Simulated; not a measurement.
## Na3Y (built on the sites of a database entry of Li3Bi), mode at q = (0, -0.5, -0.5) of 14.7i cm⁻¹, pattern of space group no. 63: energy from the parent against largest atomic shift, fitted and tested on a withheld row

System: Na3Y (built on the sites of a database entry of Li3Bi), mode at q = (0, -0.5, -0.5) of 14.7i cm⁻¹, pattern of space group no. 63, 6 Na and 2 Y in the cell. Cell as run: a = 5.740, b = 5.740, c = 8.118 Å, angles 90.0, 90.0, 90.0°, 8 atoms. From the study “Na3Y (built on the sites of a database entry of Li3Bi): a soft mode frozen in”.

Method: DFT PBEsol, scalar-relativistic, plane waves, PAW. Settings shared by all rows: cutoff 420 eV, Methfessel-Paxton occupations, smearing width 0.15 eV. How so shallow a well moves with the k mesh was not tested. Each path keeps the symmetry of its pattern, so a lower phase may lie along a pattern not tried. The starting cell was built on a prototype and not taken from a measurement, so the phase need not exist.

The table, with one value held back:

```
largest atomic shift (Å)  energy from the parent (meV/atom)
                       0                              0.000
                    0.04                             -0.017
                    0.08                                  ?
                    0.14                             -0.116
                    0.22                              0.071
                    0.32                              1.585
                    0.45                              8.525
```

**Question.** What energy from the parent should the row at largest atomic shift = 0.08 Å hold? Fit a suitable law to the other rows.

**Law.** Measured from the parent, where it is zero, the energy is expanded in even powers of the amplitude, as for a mode whose two signs are alike. In symbols, E = c2 u² + c4 u⁴ + c6 u⁶, with energy from the parent in meV/atom.

**Fit.** Least squares on 5 rows gives c2 = -10.8908, c4 = 253.259 and c6 = 41.5676.

```
largest atomic shift (Å)  computed      fit  computed − fit
                    0.04    -0.017  -0.0168         -0.0002
                    0.14    -0.116  -0.1159         -0.0001
                    0.22     0.071   0.0709          0.0001
                    0.32     1.585   1.5850          0.0000
                    0.45     8.525   8.5250          0.0000
```

The quadratic term is negative, so the parent is unstable along this mode; the fit's minimum lies at u = 0.146 Å, 0.117 meV/atom down.

**Prediction.** At largest atomic shift = 0.08 Å the law predicts -0.0593 meV/atom. The computed value is -0.059 meV/atom, within one unit of its last digit of the prediction. The row lies between fitted rows, so this is an interpolation. The miss is of the size of the rounding of the printed values.

Measured cost of this study's runs, whether or not they are used above (PBEsol, Na3Y, cutoff 420 eV), all on 4 threads of Arm Neoverse V1, shared host:

| run | atoms | k-mesh | q-mesh | runs | wall time |
| --- | --- | --- | --- | --- | --- |
| SCF | 4 | 4×4×4 | – | 1 | 0.58 s |
| cell relaxation | 4 | 8×8×8 | – | 2 | 3.8 to 5.3 s each |
| SCF | 4 | 8×8×8 | – | 1 | 2.6 s |
| DFPT phonons | 4 | 8×8×8 | – | 1 | 20 s |
| DFPT phonons | 4 | 8×8×8 | 2×2×2 | 1 | 1.7 min |
| SCF | 8 | 6×6×4 | – | 15 | 4 to 6.9 s each |
| cell relaxation | 8 | 6×6×4 | – | 1 | 2 min |
| cell relaxation | 8 | 6×6×6 | – | 1 | 91 s |
| DFPT phonons | 8 | 6×6×6 | – | 1 | 4.8 min |

[Logs are printed without paths, hosts, clocks, repeated set-up lines and the standing remarks that a program may print on its own settings, such as how far it seeks lower states.]

[Hosts, paths, dates, database ids (printed as entryN), source tags and the programs' standing remarks are cut or masked in the printed files.]
